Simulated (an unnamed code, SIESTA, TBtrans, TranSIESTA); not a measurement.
## Green-function transport: two Ag(111) faces with their outer planes 3.3 Å apart

A study of how the conductance of two Ag(111) faces with their outer planes 3.3 Å apart changes with the level of theory. The current runs along the third cell vector; the first and last atoms are layers of the leads.

Calculated with SIESTA 5.4.2, TranSIESTA 5.4.2, TBtrans 5.4.2 and the unnamed code; PBE, numerical atomic orbitals (DZP), PseudoDojo norm-conserving files converted to PSML; other levels are named step by step, in the first sound run; inputs show where later runs differ.

### 1. Set-up

The cell holds 12 atoms: 12 Ag. Its edges and angles: a = 2.934 Å, b = 2.934 Å, c = 29.656 Å, α = 90.0°, β = 90.0°, γ = 60.0°. Regions: left electrode layer, 3 atoms (3 Ag); scattering region, 6 atoms (6 Ag); right electrode layer, 3 atoms (3 Ag). The structure's axis is c.

As a file:

```xyz
12
Lattice="2.9345 0.0000 0.0000 1.4672 2.5413 0.0000 0.0000 0.0000 29.6560" Properties=species:S:1:pos:R:3 pbc="T T T"
Ag    0.0000    0.0000    1.1980
Ag    1.4672    0.8471    3.5940
Ag    2.9345    1.6942    5.9900
Ag    0.0000    0.0000    8.3860
Ag    1.4672    0.8471   10.7820
Ag    2.9345    1.6942   13.1780
Ag    0.0000    0.0000   16.4780
Ag    1.4672    0.8471   18.8740
Ag    2.9345    1.6942   21.2700
Ag    0.0000    0.0000   23.6660
Ag    1.4672    0.8471   26.0620
Ag    2.9345    1.6942   28.4580
```

### 2. Bulk run of the lead

The half-infinite leads enter through self-energies, which come from the Hamiltonian of one bulk principal layer. This run also gives the lead's Fermi level, to which the junction is matched.

ELEC.fdf reads:

```
SystemLabel ELEC
NumberOfAtoms 3
NumberOfSpecies 1
%block ChemicalSpeciesLabel
  1 47 Ag
%endblock ChemicalSpeciesLabel
LatticeConstant 1.0 Ang
%block LatticeVectors
  2.934493 0.000000 0.000000
  1.467247 2.541346 0.000000
  0.000000 0.000000 7.188011
%endblock LatticeVectors
AtomicCoordinatesFormat Ang
%block AtomicCoordinatesAndAtomicSpecies
  0.000000 0.000000 1.198002 1
  1.467247 0.847115 3.594005 1
  2.934493 1.694230 5.990009 1
%endblock AtomicCoordinatesAndAtomicSpecies
XC.Functional GGA
XC.Authors PBE
PAO.BasisSize DZP
PAO.EnergyShift 0.01 Ry
PAO.SplitNorm 0.15
Mesh.Cutoff 300 Ry
ElectronicTemperature 300 K
Spin non-polarized
MaxSCFIterations 200
SCF.MustConverge true
SCF.DM.Tolerance 0.0001
SCF.H.Tolerance 0.001 eV
SCF.Mixer.Method Pulay
SCF.Mixer.Weight 0.05
SCF.Mixer.History 10
WriteMullikenPop 1
%block kgrid.MonkhorstPack
  10 0 0 0.0
  0 10 0 0.0
  0 0 14 0.0
%endblock kgrid.MonkhorstPack
Diag.ParallelOverK true
TS.HS.Save true
TS.DE.Save true
```

Command:

```console
> OMP_NUM_THREADS=1 mpirun -n 4 siesta ELEC.fdf > dzp.lead.out
```

What it wrote:

```text
[set-up: chosen lines alone; mixer, timer, moment and ruler lines and repeats of a warning are left out throughout]
                           *  WELCOME TO SIESTA  *
reinit: Reading from file ELEC.fdf
reinit: System Label: ELEC
Semicore shell(s) with  8 electrons included in the valence for Ag
%block PAO.Basis                 # Define Basis set
# WARNING: This information might be incomplete!
Ag                    5                    # Species label, number of l-shells
 n=4   0   1                         # n, l, Nzeta
   2.481
   1.000
 n=5   0   2                         # n, l, Nzeta
   6.899      5.057
   1.000      1.000
 n=4   1   1                         # n, l, Nzeta
   2.799
   1.000
 n=5   1   1                         # n, l, Nzeta
   6.899
   1.000
 n=4   2   2                         # n, l, Nzeta
   4.369      2.859
   1.000      1.000
%endblock PAO.Basis
siesta: System type = bulk
initatomlists: Number of atoms, orbitals, and projectors:      3    57    54
redata: Spin configuration                          = none
redata: Mesh Cutoff                                 =   300.0000 Ry
redata: Max. number of SCF Iter                     =      200
Total number of electrons:    57.000000
siesta: k-grid: Number of k-points = 760
Attempting to read DM from file... Failed...
InitMesh: MESH = 30 x 30 x 80 = 72000
InitMesh: Mesh cutoff (required, used) =   300.000   342.345 Ry
[...]
iscf     Eharris(eV)        E_KS(eV)     FreeEng(eV)     dDmax    Ef(eV) dHmax(eV)
   scf:    1   -12609.992095   -12638.371466   -12638.375308  1.349223 -0.303037 13.182233
   scf:    2   -12645.039118   -12641.787698   -12641.791225  0.179071 -0.604562 11.370322
   scf:    3   -12655.484517   -12651.381116   -12651.382944  0.856052 -1.965038  0.532763
   scf:    4   -12651.155062   -12651.314077   -12651.316139  0.082569 -2.120808  0.960460
   scf:    5   -12651.437263   -12651.393599   -12651.395409  0.107363 -2.164997  0.157018
   scf:    6   -12651.392949   -12651.394383   -12651.396178  0.011278 -2.122913  0.090804
   scf:    7   -12651.394932   -12651.394672   -12651.396470  0.001655 -2.125541  0.065088
   scf:    8   -12651.394975   -12651.394832   -12651.396634  0.001727 -2.126657  0.045880
   scf:    9   -12651.395044   -12651.394978   -12651.396785  0.002716 -2.131169  0.002835
mix: Pulay -- inversion failed, > SVD [rank/size] 3 / 8
   scf:   10   -12651.394978   -12651.394978   -12651.396786  0.000058 -2.131390  0.001565
   scf:   11   -12651.394978   -12651.394978   -12651.396786  0.000017 -2.131394  0.001403
   scf:   12   -12651.394978   -12651.394978   -12651.396786  0.000023 -2.131377  0.001294
   scf:   13   -12651.394978   -12651.394978   -12651.396786  0.000130 -2.131423  0.000028
   scf:   14   -12651.394978   -12651.394978   -12651.396786  0.000000 -2.131423  0.000027
SCF Convergence by DM+H criterion
max |DM_out - DM_in|         :     0.0000003098
max |H_out - H_in|      (eV) :     0.0000267198
SCF cycle converged after 14 iterations
[...]
siesta: E_KS(eV) =           -12651.3950
[...]
Max    0.001372    constrained
[...]
siesta: Final energy (eV):
siesta:  Band Struct. =   -1807.171453
siesta:       Kinetic =    4323.185322
siesta:       Hartree =    2980.725958
siesta:         Edftu =       0.000000
siesta:       Eso     =       0.000000
siesta:    Ext. field =       0.000000
siesta:         Exch. =   -1786.315010
siesta:         Corr. =    -103.403201
siesta:     Bulk bias =       0.000000
siesta:   Exch.-corr. =   -1889.718211
siesta:  Ion-electron =  -10510.199583
siesta:       Ion-ion =   -7555.388464
siesta:       Ekinion =       0.000000
siesta: D3 dispersion =       0.000000
siesta:         Total =  -12651.394978
siesta:         Fermi =      -2.131423
[...]
WARNING: BASIS_ENTHALPY and BASIS_HARRIS_ENTHALPY files are deprecated. They will be removed in future releases.
[...]
Mulliken Atomic Populations:
Atom #   charge [q] valence [e]  Species
     1     0.000044   18.999956  Ag
     2    -0.000089   19.000089  Ag
     3     0.000044   18.999956  Ag
--------------------
 Total     0.000000
[...]
Job completed
Job completed
```

Elapsed: 11 s, on 4 MPI ranks of Arm Neoverse V2, shared host; peak memory 0.66 GiB.

This step gave:

```
free energy                                    : -12651.3968 eV
Fermi energy                                   : -2.131 eV
orbitals                                       : 57
largest coupling past the next principal layer : 0 eV
```

SIESTA lists orbital radii in bohr. The longest on the lead's atoms, 6.90 bohr, is 3.65 Å, so two such orbitals overlap up to 7.30 Å; the nearest atoms of layers two apart are 9.73 Å apart. The projectors of the pseudopotentials let the Hamiltonian reach a little farther than the overlap.

A principal layer may touch only the next one. The stored Hamiltonian has no element past the next layer.

### 3. Self-consistent junction, 0 V, case PBE, DZP

This step: PBE, numerical atomic orbitals (DZP), PseudoDojo norm-conserving files converted to PSML; open system by non-equilibrium Green functions (TranSIESTA 5.4.2).

Now the junction itself. A periodic cycle gives a start, then the density is found from Green functions with open boundaries, summed on a complex contour that starts below the deepest valence shell.

DEV.fdf reads:

```
SystemLabel DEV
NumberOfAtoms 12
NumberOfSpecies 1
%block ChemicalSpeciesLabel
  1 47 Ag
%endblock ChemicalSpeciesLabel
LatticeConstant 1.0 Ang
%block LatticeVectors
  2.934493 0.000000 0.000000
  1.467247 2.541346 0.000000
  0.000000 0.000000 29.656040
%endblock LatticeVectors
AtomicCoordinatesFormat Ang
%block AtomicCoordinatesAndAtomicSpecies
  0.000000 0.000000 1.198002 1
  1.467247 0.847115 3.594005 1
  2.934493 1.694230 5.990009 1
  0.000000 0.000000 8.386013 1
  1.467247 0.847115 10.782016 1
  2.934493 1.694230 13.178020 1
  0.000000 0.000000 16.478020 1
  1.467247 0.847115 18.874024 1
  2.934493 1.694230 21.270027 1
  0.000000 0.000000 23.666031 1
  1.467247 0.847115 26.062034 1
  2.934493 1.694230 28.458038 1
%endblock AtomicCoordinatesAndAtomicSpecies
XC.Functional GGA
XC.Authors PBE
PAO.BasisSize DZP
PAO.EnergyShift 0.01 Ry
PAO.SplitNorm 0.15
Mesh.Cutoff 300 Ry
ElectronicTemperature 300 K
Spin non-polarized
MaxSCFIterations 200
SCF.MustConverge true
SCF.DM.Tolerance 0.002
SCF.H.Tolerance 0.03 eV
TS.SCF.DM.Tolerance 0.0001
TS.SCF.H.Tolerance 2.205e-04 Ry
SCF.Mixer.Method Pulay
SCF.Mixer.Weight 0.05
SCF.Mixer.History 10
WriteMullikenPop 1
%block kgrid.MonkhorstPack
  10 0 0 0.0
  0 10 0 0.0
  0 0 2 0.0
%endblock kgrid.MonkhorstPack
%block TS.Elecs
  Left
  Right
%endblock TS.Elecs
%block TS.Elec.Left
  HS ELEC.TSHS
  DM-init bulk
  chemical-potential Left
  semi-inf-direction -A3
  electrode-position 1
  bulk true
  Eta 0.0001 eV
  Out-of-core true
  tbt.Out-of-core false
%endblock TS.Elec.Left
%block TS.Elec.Right
  HS ELEC.TSHS
  DM-init bulk
  chemical-potential Right
  semi-inf-direction +A3
  electrode-position end -1
  bulk true
  Eta 0.0001 eV
  Out-of-core true
  tbt.Out-of-core false
%endblock TS.Elec.Right
%block TS.ChemPots
  Left
  Right
%endblock TS.ChemPots
%block TS.ChemPot.Left
  mu V/2
  contour.eq
    begin
      C-Left
      T-Left
    end
%endblock TS.ChemPot.Left
%block TS.Contour.C-Left
  part circle
  from -110.0 eV + V/2 to -10 kT + V/2
  points 40
  method g-legendre
%endblock TS.Contour.C-Left
%block TS.Contour.T-Left
  part tail
  from prev to inf
  points 10
  method g-fermi
%endblock TS.Contour.T-Left
%block TS.ChemPot.Right
  mu -V/2
  contour.eq
    begin
      C-Right
      T-Right
    end
%endblock TS.ChemPot.Right
%block TS.Contour.C-Right
  part circle
  from -110.0 eV - V/2 to -10 kT - V/2
  points 40
  method g-legendre
%endblock TS.Contour.C-Right
%block TS.Contour.T-Right
  part tail
  from prev to inf
  points 10
  method g-fermi
%endblock TS.Contour.T-Right
TS.Elecs.Neglect.Principal true
TS.Contours.Eq.Pole 2.5 eV
%block TS.Contours.nEq
  neq
%endblock TS.Contours.nEq
%block TS.Contour.nEq.neq
  part line
  from -|V|/2 - 5 kT to |V|/2 + 5 kT
  delta 0.02 eV
  method mid-rule
%endblock TS.Contour.nEq.neq
Diag.ParallelOverK true
SaveElectrostaticPotential true
DM.UseSaveDM true
SolutionMethod transiesta
TS.Voltage 0 eV
TS.SCF.dQ.Converge false
TS.Contours.nEq.Eta 0.005 eV
```

Command:

```console
> OMP_NUM_THREADS=1 mpirun -n 4 siesta DEV.fdf > dzp.scf0.out
```

What it wrote:

```text
[set-up: chosen lines alone; mixer, timer, moment and ruler lines and repeats of a warning are left out throughout]
                           *  WELCOME TO SIESTA  *
reinit: Reading from file DEV.fdf
reinit: System Label: DEV
Semicore shell(s) with  8 electrons included in the valence for Ag
# WARNING: This information might be incomplete!
siesta: System type = bulk
initatomlists: Number of atoms, orbitals, and projectors:     12   228   216
redata: Spin configuration                          = none
redata: Mesh Cutoff                                 =   300.0000 Ry
redata: Max. number of SCF Iter                     =      200
Total number of electrons:   228.000000
siesta: k-grid: Number of k-points = 116
Electrode: Left has very few k-points in the semi-infinite direction, at least 20 is recommended.
ts: Voltage                                         =    0.0000 Volts
ts: Electronic temperature                          =  300.000000 K
ts: Solution method                                 =    BTD
ts:           >> Electrodes <<
ts: >> Left
ts:   Semi-infinite direction for electrode         = negative wrt. E3
ts:   Chemical shift                                =    0.000000 eV
ts:   Electronic temperature                        =  300.000000 K
ts:   Bulk H, S in electrode region                 =    T
ts: >> Right
ts:   Semi-infinite direction for electrode         = positive wrt. E3
ts:   Chemical shift                                =    0.000000 eV
ts:   Electronic temperature                        =  300.000000 K
ts:   Bulk H, S in electrode region                 =    T
ts:            >> Residual contour <<
ts:    Number of poles                              =   16
ts:          >> Equilibrium contour <<
 Left principal cell is perfect!
 Right principal cell is perfect!
Attempting to read DM, EDM from TSDE file... Failed...
Attempting to read DM from file... Failed...
transiesta: Initialization run using siesta
InitMesh: MESH = 30 x 30 x 320 = 288000
InitMesh: Mesh cutoff (required, used) =   300.000   321.792 Ry
[...]
iscf     Eharris(eV)        E_KS(eV)     FreeEng(eV)     dDmax    Ef(eV) dHmax(eV)
   scf:    1   -50428.260526   -50548.893546   -50548.908029  1.586625 -0.332721 19.436269
   scf:    2   -50515.593236   -50548.093417   -50548.101029  0.270735 -0.315934 83.536622
   scf:    3   -50567.943533   -50558.975610   -50558.983335  0.021067 -0.506097 60.310681
   scf:    4   -50598.039180   -50585.051163   -50585.060485  0.291905 -1.401136 10.502274
   scf:    5   -50614.491794   -50604.429449   -50604.437958  0.553125 -2.762939  4.177771
   scf:    6   -50605.101042   -50604.911939   -50604.921594  0.076786 -3.040838  2.370893
   scf:    7   -50604.960781   -50605.004355   -50605.015490  0.016588 -3.127689  1.148517
   scf:    8   -50604.999185   -50605.001828   -50605.012991  0.000503 -3.130902  1.274982
   scf:    9   -50605.010548   -50605.006468   -50605.017585  0.000800 -3.131214  1.230962
   scf:   10   -50604.487083   -50604.839598   -50604.850362  0.011369 -3.207103  6.898986
   scf:   11   -50604.812551   -50605.001747   -50605.012223  0.029121 -3.140785  2.880397
   scf:   12   -50605.025155   -50605.014822   -50605.025396  0.003047 -3.178212  1.989062
   scf:   13   -50605.032899   -50605.028639   -50605.039061  0.007554 -3.171335  0.993313
   scf:   14   -50605.028849   -50605.028825   -50605.039089  0.012830 -3.211705  0.935476
   scf:   15   -50605.030517   -50605.031703   -50605.042094  0.005625 -3.244673  0.246394
   scf:   16   -50605.032773   -50605.032688   -50605.043017  0.004010 -3.250056  0.025175
   scf:   17   -50605.032697   -50605.032693   -50605.043019  0.000109 -3.250192  0.001643
SCF Convergence by DM+H criterion
max |DM_out - DM_in|         :     0.0001089437
max |H_out - H_in|      (eV) :     0.0016426068
SCF cycle converged after 17 iterations
[...]
*  WELCOME TO TRANSIESTA  *
[...]
transiesta: Initializing bulk DM in electrodes.
[...]
transiesta: Charge distribution, target =    228.00000
Total charge                  [Q]  :    228.00011
Device                        [D]  :    113.72311
Left                          [E1] :    56.72443
Left                 / device [C1] :     0.27629
Right                         [E2] :    56.72443
Right                / device [C2] :     0.27629
Other                         [O]  :      0.27557
Excess charge                [dQ]  :  1.14808E-04
ts-q:         D        E1        C1        E2        C2         dQ
ts-q:   113.725    56.724     0.269    56.724     0.269 -0.131E-01
[...]
iscf     Eharris(eV)        E_KS(eV)     FreeEng(eV)     dDmax    Ef(eV) dHmax(eV)
ts-scf:    1   -58930.650118   -58930.818228   -58930.818228  0.007570 -3.250192  0.638552
ts-q:   113.689    56.724     0.283    56.724     0.283 -0.204E-01
ts-scf:    2   -58931.558251   -58931.212812   -58931.212812  0.007100 -3.250192  1.884876
ts-q:   113.724    56.724     0.290    56.724     0.290  0.284E-01
ts-scf:    3   -58931.890049   -58931.532256   -58931.532256  0.003653 -3.250192  0.444873
ts-q:   113.722    56.724     0.278    56.724     0.278  0.242E-02
ts-scf:    4   -58930.694239   -58931.129136   -58931.129136  0.005977 -3.250192  0.075545
ts-q:   113.722    56.724     0.278    56.724     0.277  0.198E-02
ts-scf:    5   -58931.105836   -58931.117729   -58931.117729  0.000411 -3.250192  0.093984
ts-q:   113.723    56.724     0.276    56.724     0.276 -0.525E-03
ts-scf:    6   -58930.978026   -58931.049211   -58931.049211  0.002195 -3.250192  0.019650
ts-q:   113.725    56.724     0.276    56.724     0.276  0.107E-02
ts-scf:    7   -58931.052559   -58931.050083   -58931.050083  0.002023 -3.250192  0.042835
ts-q:   113.723    56.724     0.271    56.724     0.271 -0.969E-02
ts-scf:    8   -58930.735296   -58930.898834   -58930.898834  0.002151 -3.250192  0.117116
ts-q:   113.725    56.724     0.275    56.724     0.275 -0.118E-02
ts-scf:    9   -58931.130119   -58931.010219   -58931.010219  0.001683 -3.250192  0.009498
ts-q:   113.724    56.724     0.271    56.724     0.271 -0.105E-01
ts-scf:   10   -58930.716021   -58930.868427   -58930.868427  0.001914 -3.250192  0.128462
ts-q:   113.726    56.724     0.276    56.724     0.276  0.166E-02
ts-scf:   11   -58931.230892   -58931.043757   -58931.043757  0.002545 -3.250192  0.050619
ts-q:   113.725    56.724     0.275    56.724     0.275 -0.123E-02
ts-scf:   12   -58930.967018   -58931.006922   -58931.006922  0.000606 -3.250192  0.008402
ts-q:   113.725    56.724     0.274    56.724     0.274 -0.182E-02
ts-scf:   13   -58930.989434   -58930.998486   -58930.998486  0.000134 -3.250192  0.000087
ts-q:   113.725    56.724     0.274    56.724     0.274 -0.180E-02
ts-scf:   14   -58930.998818   -58930.998645   -58930.998645  0.000006 -3.250192  0.000231
SCF Convergence by DM+H criterion
max |DM_out - DM_in|         :     0.0000059454
max |H_out - H_in|      (eV) :     0.0002305350
     Q(TS) - Q(dev)          :    -0.0018045025
SCF cycle converged after 14 iterations
[...]
siesta: E_KS(eV) =           -50605.0259
[...]
Max    0.507913    constrained
[...]
Max    0.507913    constrained
[...]
transiesta: Charge distribution, target =    228.00000
Total charge                  [Q]  :    227.99820
Device                        [D]  :    113.72514
Left                          [E1] :    56.72443
Left                 / device [C1] :     0.27431
Right                         [E2] :    56.72443
Right                / device [C2] :     0.27431
Other                         [O]  :      0.27557
Excess charge                [dQ]  : -1.80450E-03
[...]
siesta: Final energy (eV):
siesta:  Band Struct. =   -7473.936102
siesta:       Kinetic =   17294.894791
siesta:       Hartree =   13328.287234
siesta:         Edftu =       0.000000
siesta:       Eso     =       0.000000
siesta:    Ext. field =       0.000000
siesta:         Exch. =   -7144.967374
siesta:         Corr. =    -413.150146
siesta:     Bulk bias =       0.000000
siesta:   Exch.-corr. =   -7558.117521
siesta:  Ion-electron =  -45100.100006
siesta:       Ion-ion =  -28569.990377
siesta:       Ekinion =       0.000000
siesta: D3 dispersion =       0.000000
siesta:         Total =  -50605.025879
ts:         E-dN  =       0.000000
ts:     Band Stru =   -3729.764526
ts:       Kinetic =    8651.297083
ts:      Ion-elec =  -44782.475064
ts:         Total =  -58930.998645
siesta:         Fermi =      -3.250192
siesta: Atomic forces (eV/Ang):
siesta:      1   -0.000000   -0.000000    0.001090
siesta:      2    0.000000    0.000001   -0.010109
siesta:      3   -0.000002   -0.000000    0.047669
siesta:      4   -0.000000   -0.000001    0.116957
siesta:      5   -0.000003   -0.000001    0.014929
siesta:      6   -0.000003   -0.000001    0.507913
siesta:      7    0.000005    0.000002   -0.507908
siesta:      8    0.000001    0.000002   -0.014927
siesta:      9    0.000001    0.000001   -0.116948
siesta:     10    0.000003    0.000001   -0.047681
siesta:     11   -0.000002   -0.000000    0.010111
siesta:     12    0.000001    0.000001   -0.001096
siesta: ----------------------------------------
siesta:    Tot    0.000001    0.000004    0.000001
[...]
WARNING: BASIS_ENTHALPY and BASIS_HARRIS_ENTHALPY files are deprecated. They will be removed in future releases.
[...]
Mulliken Atomic Populations:
Atom #   charge [q] valence [e]  Species
     1     0.000044   18.999956  Ag
     2    -0.000000   19.000000  Ag
     3     0.000585   18.999415  Ag
     4    -0.002518   19.002518  Ag
     5    -0.027006   19.027006  Ag
     6     0.029798   18.970202  Ag
     7     0.029798   18.970202  Ag
     8    -0.027006   19.027006  Ag
     9    -0.002519   19.002519  Ag
    10     0.000585   18.999415  Ag
    11    -0.000000   19.000000  Ag
    12     0.000044   18.999956  Ag
--------------------
 Total     0.001805
[...]
Job completed
Job completed
```

Elapsed: 86 s, on 4 MPI ranks; peak memory 0.82 GiB.

Numbers from this step:

| Property | Result |
| --- | --- |
| orbitals | 228 |
| excess charge of the open region | -0.0018 e |

The open region is not held to a fixed charge; it ends 0.0018 electron under neutrality, which is small.

(Continued in part 2 of 5.)

[Logs are printed without paths, hosts, clocks, repeated set-up lines and the standing remarks that a program may print on its own settings, such as how far it seeks lower states.]

[Hosts, paths, dates, database ids (printed as entryN), source tags and the programs' standing remarks are cut or masked in the printed files.]

[The hand estimate by Mott's formula is printed only where it lies within 25 % of the full integral.]
